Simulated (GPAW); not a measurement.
# Te K ELNES/XANES of zinc-blende (ZnTe)₁₋ₓ(CdTe)ₓ at x = 0.75 from DFT, part 3 of 3

Aim: the Te K edge in zinc-blende (ZnTe)₁₋ₓ(CdTe)ₓ at x = 0.75, one member of a composition series.

GPAW 26.7.0; X-ray absorption from dipole matrix elements to empty bands, plane-wave PAW LDA.

So far. Step 5 (Spectrum with XCH, Te atom 2): Main maxima below 24 eV (height): 7.0 eV (1.13) and 19.8 eV (1.02). A K edge sees empty p states on the absorber. Step 5 (Spectrum with XCH, Te atom 2): The energy difference (zero at 31877 eV) isn't read as a photon energy: for so heavy an absorber the terms left out (the hole's spin, the functional's error) amount to tens of eV or more.

**7. Spectrum with XCH, Zn atom 15**

The holes are 9.0 Å apart. The excited electron is kept in the cell, where it fills the lowest empty states and screens the hole. After the field has converged, empty bands are computed with the density fixed and the dipole matrix elements are summed.

The absorber has 2 Te at 2.65 Å and 2 Te at 2.69 Å (tetrahedral).

File xas.py:

```python
import numpy as np
from ase import Atoms
from ase.parallel import parprint, paropen
from gpaw import GPAW, PW, FermiDirac, Mixer, MixerDif, setup_paths
from gpaw.test import gen
setup_paths.insert(0, '.')
gen('Zn', name='fch1s', xcname='LDA', corehole=(1, 0, 1), write_xml=True)
from gpaw.mpi import world
world.barrier()

atoms = Atoms('CdTeZnTeCdTeCdTeCdTeCdTeCdTeZnTe',
    cell=[[0, 6.38675, 6.38675],
     [6.38675, 0, 6.38675],
     [6.38675, 6.38675, 0]],
    scaled_positions=[[0.9995858, 0.9993207, 0.998461],
     [0.1185732, 0.1190305, 0.1397102],
     [0.9998872, 0.0012961, 0.4995852],
     [0.1207426, 0.1206444, 0.619554],
     [0.9993397, 0.4986547, 0.0006729],
     [0.1253779, 0.6236999, 0.1257986],
     [0.0002497, 0.5010012, 0.5027358],
     [0.1339118, 0.6351899, 0.6171954],
     [0.4982858, 0.0002274, 0.9992462],
     [0.6242473, 0.1248421, 0.1253439],
     [0.5014955, 0.9985212, 0.501801],
     [0.6342815, 0.1344555, 0.6165853],
     [0.5014444, 0.5006615, 0.9988516],
     [0.6188772, 0.6201695, 0.1405459],
     [0.4991529, 0.4996074, 0.5002878],
     [0.6203142, 0.6192497, 0.6202287]],
    pbc=True)
atoms.calc = calc = GPAW(legacy_gpaw=True, mode=PW(400, force_complex_dtype=True), xc='LDA', setups={14: 'fch1s'},
    kpts={'size': (3, 3, 3), 'gamma': True}, occupations=FermiDirac(0.04),
    charge=-1, mixer=Mixer(0.1, 5, 50), maxiter=150,
    convergence={'density': 0.0001, 'eigenstates': 1e-6}, txt='scf.txt')
energy = atoms.get_potential_energy() + calc.get_reference_energy()
ef = calc.get_fermi_level()
out = dict(energy=energy, fermi=ef, forces=atoms.get_forces().tolist())
parprint(f'all-electron energy {energy:.4f} eV, Fermi level {ef:.4f} eV')
ev = np.array([[calc.get_eigenvalues(k, s) for k in range(len(calc.get_ibz_k_points()))] for s in range(calc.get_number_of_spins())])
out['homo'], out['lumo'], out['counts'] = ev[ev < ef].max(), ev[ev > ef].min(), sorted(set((ev < ef).sum((0, 2)).tolist()))
out['filled'] = (ev[:, 0] < ef).sum(1).tolist()

from ase.units import Ha
from gpaw.xas import dipole_matrix_elements
nb = int(calc.get_number_of_electrons() / 2) + 265
top, nb = nb, nb + 8 + nb // 12
nscf = calc.fixed_density(kpts={'size': (3, 3, 3), 'gamma': True}, nbands=nb,
    convergence={'bands': top, 'eigenstates': 5e-3}, maxiter=60, txt='nscf.txt')
cell = atoms.cell.array
ops = [cell.T @ U.T @ np.linalg.inv(cell.T) for U in nscf.wfs.kd.symmetry.op_scc]
filled = [72]  # bands filled in the ground state, by spin
E = np.arange(-6, 30, 0.1)
fwhm = np.interp(E, [4, 25], [1.67, 3.5])
Y, X, zero, highest = 0, 0, 1e9, 1e9
for spin in range(nscf.get_number_of_spins()):
    wfs = nscf.wfs
    mine = wfs.bd.get_slice()  # this rank's bands
    A = dipole_matrix_elements(wfs.setups[14])
    eps = np.zeros((wfs.kd.nibzkpts, nb))
    d = np.zeros((3, A.shape[1], wfs.kd.nibzkpts, nb), complex)
    for kpt in wfs.kpt_u:
        if kpt.s == spin and 14 in kpt.P_ani:
            eps[kpt.k, mine] = kpt.eps_n * Ha
            d[:, :, kpt.k, mine] = (kpt.weight * wfs.nspins / 2) ** 0.5 * np.inner(A, kpt.P_ani[14])
    world.sum(eps)
    world.sum(d)
    T = np.einsum('amkn,bmkn->abkn', d, d.conj()).real
    T = sum(np.einsum('ai,ijkn,bj->abkn', R, T, R) for R in ops) / len(ops)
    empty = np.ones_like(eps, bool) & (np.arange(nb) >= filled[spin])
    zero, highest = min(zero, eps[empty].min()), min(highest, eps[:, top - 1].min())
    lines = [(eps, T, empty)] if spin == 0 else lines + [(eps, T, empty)]
for eps, T, empty in lines:
    f = np.einsum('aakn->akn', T).reshape(3, -1)
    x = eps.ravel() - zero
    w = np.interp(x, E, fwhm) / 2.35482
    g = np.exp(-0.5 * ((E[:, None] - x) / w) ** 2) / (w * (2 * np.pi) ** 0.5)
    Y = Y + (f * empty.ravel()) @ g.T
    X = X + (f * ~empty.ravel()) @ g.T
out.update(E=E.round(2).tolist(), xas=Y.tolist(), xes=X.tolist(), zero=zero, valid=highest - zero, nk=len(eps), nb=nb)
for i in range(0, len(E), 10):
    parprint(f'{E[i]:7.2f}', *(f'{v:10.3e}' for v in Y[:, i]))
import json
with paropen('out.json', 'w') as f:
    json.dump(out, f)
```

Command:

```
OMP_NUM_THREADS=1 mpirun -n 4 gpaw python xas.py
```

Numbers of over 12 decimals in the logs are rounded to 6 here.

The program printed:

```text
Input parameters:
  charge: -1
  convergence: {density: 0.0001,
                eigenstates: 1e-06}
  kpts: {gamma: True,
         size: (3, 3, 3)}
  maxiter: 150
  mixer: {backend: pulay,
          beta: 0.1,
          method: separate,
          nmaxold: 5,
          weight: 50}
  mode: {ecut: 400.0,
         force_complex_dtype: True,
         name: pw}
  occupations: {fixmagmom: False,
[...]
*d    :    -0.035193
--------------------------------

Diagonalizing with gridspacing h=0.050

state   all-electron     PAW
-------------------------------
4s:      -0.603317    -0.603615
4p:      -0.343743    -0.343956
3d:      -1.035193    -1.035651
*f:                   -0.018332
-------------------------------
all-electron energy -2477269.0108 eV, Fermi level 5.0824 eV
[...]
28.00  1.612e-07  1.612e-07  1.588e-07
  29.00  1.457e-07  1.457e-07  1.417e-07
[key lines of the parts left out:]
Converged after 15 iterations.
Dipole moment: (-33.377060, -33.471349, -36.743396) |e|*Ang
Free energy:    -57.120048
Fermi level: 5.08244
```

Wall time 10 min (4 MPI ranks of Arm Neoverse V1, shared host); peak memory 0.88 GiB.

The Zn K spectrum, Zn atom 15, excited-electron core hole (neutral cell) (energy from the bottom of the conduction band, which holds the excited electron; intensity scaled to a mean of 1 over the first 20 eV):

```
E (eV)  isotropic  ε ∥ x  ε ∥ z
  -2.0       0.00   0.00   0.00
  -1.5       0.00   0.00   0.00
  -1.0       0.00   0.00   0.00
  -0.5       0.01   0.01   0.01
   0.0       0.03   0.03   0.04
   0.5       0.09   0.08   0.11
   1.0       0.20   0.18   0.24
   1.5       0.39   0.37   0.44
   2.0       0.67   0.63   0.73
   2.5       1.00   0.96   1.08
   3.0       1.33   1.29   1.41
   3.5       1.61   1.59   1.65
   4.0       1.85   1.86   1.83
   4.5       1.96   1.99   1.91
   5.0       1.86   1.89   1.80
   5.5       1.59   1.61   1.53
   6.0       1.34   1.36   1.29
   6.5       1.18   1.20   1.13
   7.0       1.07   1.09   1.04
   7.5       1.01   1.02   1.00
   8.0       1.01   1.02   1.01
   8.5       1.06   1.07   1.05
   9.0       1.15   1.16   1.13
   9.5       1.24   1.25   1.22
  10.0       1.32   1.32   1.31
  10.5       1.33   1.32   1.34
  11.0       1.24   1.22   1.27
  11.5       1.06   1.05   1.09
  12.0       0.88   0.87   0.90
  12.5       0.78   0.78   0.78
  13.0       0.77   0.78   0.77
  13.5       0.81   0.81   0.81
  14.0       0.82   0.82   0.82
  14.5       0.78   0.78   0.79
  15.0       0.72   0.71   0.73
  15.5       0.67   0.67   0.67
  16.0       0.67   0.67   0.66
  16.5       0.72   0.72   0.70
  17.0       0.78   0.79   0.76
  17.5       0.83   0.84   0.81
  18.0       0.87   0.87   0.85
  18.5       0.88   0.88   0.88
  19.0       0.89   0.88   0.89
  19.5       0.89   0.89   0.90
  20.0       0.90   0.89   0.91
  20.5       0.91   0.90   0.92
  21.0       0.92   0.91   0.94
  21.5       0.92   0.90   0.94
  22.0       0.90   0.88   0.93
  22.5       0.87   0.86   0.90
  23.0       0.84   0.83   0.87
  23.5       0.82   0.82   0.84
  24.0       0.83   0.82   0.84
  24.5       0.86   0.85   0.86
  25.0       0.91   0.91   0.91
  25.5       0.97   0.97   0.96
  26.0       1.02   1.03   1.02
  26.5       1.05   1.06   1.04
  27.0       1.05   1.06   1.05
  27.5       1.02   1.03   1.02
  28.0       0.98   0.98   0.97
  28.5       0.92   0.93   0.91
  29.0       0.88   0.89   0.86
  29.5       0.85   0.86   0.83
```

Main maxima below 29 eV (height): 4.6 eV (1.97), 10.4 eV (1.33), 13.8 eV (0.82), 21.2 eV (0.92) and 26.8 eV (1.06). 

The total-energy difference is 9672.71 eV. One term is added: -30.82 eV, since the hole is spin-paired here and a spin-polarised one costs that much less in the free atom (computed apart). The photon energy is then 9641.89 eV. The tabulated edge of the element is 9659 eV. The functional leaves an error in such absolute values: in the free atom LDA prices this hole 19.1 eV below PBE (computed apart), and PBE is itself good to a few eV.

**8. Summary of results**

| Quantity | Value |
| --- | --- |
| absorber and edge | Te K, atom 2 of the ground-state input (counted from 1) |
| surroundings | 1 Zn at 2.65 Å and 3 Cd at 2.80 Å (distorted tetrahedral) |
| highest intensity below 23 eV | 7.0 eV above the zero, height 1.13 |

What this shows: The Te K edge of atom 2, with 1 Zn at 2.65 Å and 3 Cd at 2.80 Å (distorted tetrahedral), has its highest intensity of the first 23 eV at 7.0 eV above the zero, 1.1 times the mean level of the first 20 eV (Gaussian full width 9.89 eV). The script folds with a Gaussian, whereas the core hole's own line is a Lorentzian, so the onset is too steep and the first peak too high.

[Banner, clock and machine lines of the logs are left out without a mark of their own.]

[Logs are printed without paths, hosts, clocks, repeated set-up lines and the standing remarks that a program may print on its own settings, such as how far it seeks lower states.]

[Hosts, paths, dates, database ids (printed as entryN), source tags and the programs' standing remarks are cut or masked in the printed files.]

[Lists of maxima count a maximum above −3 eV only where it reaches 4 % of the highest in the window and stands out from its surroundings by 2 % of it (1.5 % where it reaches 55 %); shoulders and weaker maxima are passed over, and of the rest the first, up to two pre-edge ones and the few strongest are named.]
